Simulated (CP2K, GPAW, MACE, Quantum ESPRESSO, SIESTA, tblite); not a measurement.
# A vacancy of Si in Σ17 (410)[001] symmetric tilt boundary in Si with 25 % Ge, 0 of 16 solute atoms at the boundaries (64 atoms): do the methods agree on the site?

At which of several sites of Σ17 (410)[001] symmetric tilt boundary in Si with 25 % Ge, 0 of 16 solute atoms at the boundaries (64 atoms) does a vacancy of Si cost least, and do cheaper methods find the same site as plane waves?

The results are calculated values.

## Step 1: Set-up

The cell holds 64 atoms (48 Si and 16 Ge), with edges of 5.54, 11.76 and 22.22 Å. Recipe: Two grains of Si, mirror images, two boundaries a cell, the joint chosen and relaxed with the MACE-MP-0b2 potential; the cell scaled by Vegard's rule for 16 Ge among 64 atoms, 0 of them put at random on the 32 sites nearest the other grain and the rest on the 32 sites farthest from it; atoms relaxed with that potential at fixed cell. Lattice constants are starting values near those of PBE. Then the atoms were relaxed with MACE MPA-0 medium in the fixed cell. Regions: lower grain, 32 atoms; upper grain, 32 atoms.

## Step 2: The reference input

Quantum ESPRESSO 7.5: Kohn-Sham DFT, PBE, SSSP efficiency 1.3.0 pseudopotentials, plane waves. Its input, pw.in, for the unchanged cell:

```
&control
  calculation = 'scf'
  pseudo_dir = './pseudo'
  outdir = './tmp'
  disk_io = 'none'
  tprnfor = .true.
  tstress = .true.
/
&system
  ibrav = 0
  nat = 64
  ntyp = 2
  ecutwfc = 45
  ecutrho = 360
  nosym = .true.
  occupations = 'smearing'
  smearing = 'fd'
  degauss = 0.003675
/
&electrons
  conv_thr = 3.2e-07
  electron_maxstep = 100
  mixing_beta = 0.2
  mixing_mode = 'local-TF'
  diagonalization = 'david'
/
ATOMIC_SPECIES
Si 28.085 Si.upf
Ge 72.630 Ge.upf
CELL_PARAMETERS angstrom
5.54146 0.00000 0.00000
-2.77073 11.42402 0.00000
0.00000 0.00000 22.21503
ATOMIC_POSITIONS crystal
Si 0.21783 0.37266 0.98465
Si 0.68621 0.14506 0.03179
Si 0.76218 0.78066 0.98889
Si 0.41577 0.27411 0.05395
[... 58 atom lines left out ...]
Si 0.61017 0.44375 0.53152
Si 0.07754 0.21535 0.48513
K_POINTS gamma
```

```console
$ OMP_NUM_THREADS=1 mpirun -np 4 pw.x -in pw.in > output.txt
```

Run time: 3.6 min. Hardware: 4 MPI ranks of Arm Neoverse N1, shared host; peak memory 3.7 GiB; 14 min of CPU time.

It converged with an r.m.s. force component of 0.13 eV/Å and a pressure of -2.5 GPa.

## Step 3: The levels

The levels share the cells and solve them as single points, though not every level runs every cell. CPU time is summed over a level's finished runs, on a host shared with the other runs, so it is rough; the force column is the median over cells of the r.m.s. difference of force components from the reference.

| level | basis or training data | k-points | runs finished | CPU time | peak memory (GiB) | force difference (meV/Å) |
| --- | --- | --- | --- | --- | --- | --- |
| QE, PBE | plane waves, SSSP efficiency, 45/360 Ry | Γ | 6 of 6 | 1.6 h | 3.7 | reference |
| CP2K double zeta, PBE | DZVP-MOLOPT-SR, GTH-PBE potentials, 350 Ry | Γ | 5 of 5 | - | - | 23 |
| CP2K triple zeta, PBE | TZVP-UZH, GTH-PBE potentials, 350 Ry | Γ | 5 of 5 | - | - | 19 |
| GPAW dzp, PBE | dzp orbitals, PAW, h 0.18 Å | Γ | 5 of 5 | - | - | 29 |
| SIESTA DZP, PBE | DZP orbitals, shift 0.01 Ry, mesh 300 Ry | Γ | 1 of 5 | - | - | 79 |
| CP2K double zeta, PBE+D3(BJ) | DZVP-MOLOPT-SR, GTH-PBE potentials, 350 Ry | Γ | 5 of 5 | - | - | 54 |
| CP2K double zeta, PBEsol | DZVP-MOLOPT-SR, GTH-PBE potentials, 350 Ry | Γ | 5 of 5 | - | - | 31 |
| CP2K double zeta, RPBE | DZVP-MOLOPT-SR, GTH-PBE potentials, 350 Ry | Γ | 5 of 5 | - | - | 25 |
| tblite GFN1-xTB | tight binding with its own dispersion term | Γ | 4 of 5 | - | - | 167 |
| MACE MP-0b3 medium | trained on PBE(+U) plane-wave data | - | 6 of 6 | - | - | 153 |
| MACE MPA-0 medium | trained on PBE(+U) plane-wave data | - | 6 of 6 | - | - | 143 |

Runs without a converged result: tblite GFN1-xTB, 1 single point (not converged); SIESTA DZP, PBE, 4 single points (cut at the time limit). A level enters a table below only where it finished every cell that the table needs.

The reference's own r.m.s. force component runs from 133 to 179 meV/Å over these cells. MACE MPA-0 medium relaxed the atoms, so in the cells that it relaxed its own forces are small, and its entry isn't an independent test there.

## Step 4: The sites

Each changed cell was relaxed with MACE MPA-0 medium before the single points. Neighbours are the site's nearest atoms before the change.

```csv
site,nearest atoms,their mean distance (Å),atoms within 6 Å,region,largest move on relaxing (Å),longest force left in the reference (eV/Å)
Si46,Si2Ge2,2.41,39,upper grain,0.60,0.44
Si55,Si2Ge2,2.38,40,upper grain,0.72,0.67
Si2,Si4,2.39,37,lower grain,0.65,0.79
Si41,Si3Ge,2.41,37,upper grain,0.30,0.53
Si33,Si4,2.42,37,upper grain,0.51,0.58
```

## Step 5: Site energies

All changed cells hold the same atoms, so within one level their energies compare with no chemical potential. Energies in eV, less that of Si46, the reference's cheapest site; the last column is the largest deviation from the reference once each row's mean is taken off.

```csv
level,Si46,Si55,Si2,Si41,Si33,cheapest,largest deviation
"QE, PBE",0.00,0.01,1.13,1.20,1.23,Si46,-
"CP2K double zeta, PBE",0.00,0.03,1.24,1.29,1.35,Si46,0.07
"CP2K triple zeta, PBE",0.00,0.04,1.23,1.27,1.32,Si46,0.06
"GPAW dzp, PBE",0.00,0.04,1.19,1.33,1.42,Si46,0.11
"CP2K double zeta, PBE+D3(BJ)",0.00,0.21,1.33,1.30,1.54,Si46,0.16
"CP2K double zeta, PBEsol",0.00,0.01,1.22,1.31,1.43,Si46,0.12
"CP2K double zeta, RPBE",0.00,0.04,1.24,1.28,1.31,Si46,0.06
MACE MP-0b3 medium,0.00,-0.41,-0.10,0.33,-0.07,Si55,0.77
MACE MPA-0 medium,0.00,-0.35,0.09,0.50,0.05,Si55,0.66
```

## Step 6: What came out

In the reference the cheapest site is Si46 (Si2Ge2, upper grain) and the dearest Si33 (Si4, upper grain), 1.2 eV higher. 6 of the 8 other levels pick the same cheapest site; MACE MP-0b3 medium picks Si55 and MACE MPA-0 medium picks Si55. The two cheapest sites lie only 0.012 eV apart in the reference, so their order is fragile.

CP2K triple zeta, PBE follows the reference most closely (0.06 eV at worst) and MACE MP-0b3 medium least (0.77 eV). The other programs at PBE deviate by 0.11 eV at most, the learned potentials by 0.66 to 0.77 eV. The reference's gap of 0.83 eV in the unchanged cell becomes 0.62 eV (Si46), 0.22 eV between partly filled levels and the next empty one (Si55), 0.15 eV between partly filled levels and the next empty one (Si2), 0.14 eV (Si41) and 0.16 eV between partly filled levels and the next empty one (Si33).

Caveats: The geometries are those of MACE MPA-0 medium; forces of up to 0.79 eV/Å remain in the reference, so relaxing in DFT would lower the energies, by amounts that can differ from site to site and can change the order. For MACE MPA-0 medium alone these are relaxed energies. Defects interact with their periodic images. Neighbours of a vacancy can rebond in unlike ways from site to site, which enters the differences. The reference has no spin polarisation, so cut bonds at a vacancy can't carry moments. Only 5 of the 48 Si sites are compared. Learned potentials don't solve for electrons, so the charge or spin state of a defect can't be set in them. The cell is under 6 Å thick along one periodic direction, so every atom has periodic images of itself close by, which move with it. The reference samples only Γ, in a cell whose shortest periodic width is 5 Å. The reference isn't exact: its cutoffs and mesh weren't converged further here. SIESTA's automatically made basis is far from complete, and its potentials were converted by us (checked for H, C, O, Si, Ge and Ca alone). The learned potentials mimic data converged in k, so the sampling error of the reference's coarse mesh counts against them here, while programs on the same mesh share it. Spin–orbit coupling is left out. Where levels are smeared, the DFT runs use Fermi–Dirac occupations at 580 K (0.05 eV), and energies are free energies.

[Logs are printed without paths, hosts, clocks, repeated set-up lines and the standing remarks that a program may print on its own settings, such as how far it seeks lower states.]

[Hosts, paths, dates, database ids (printed as entryN), source tags and the programs' standing remarks are cut or masked in the printed files.]
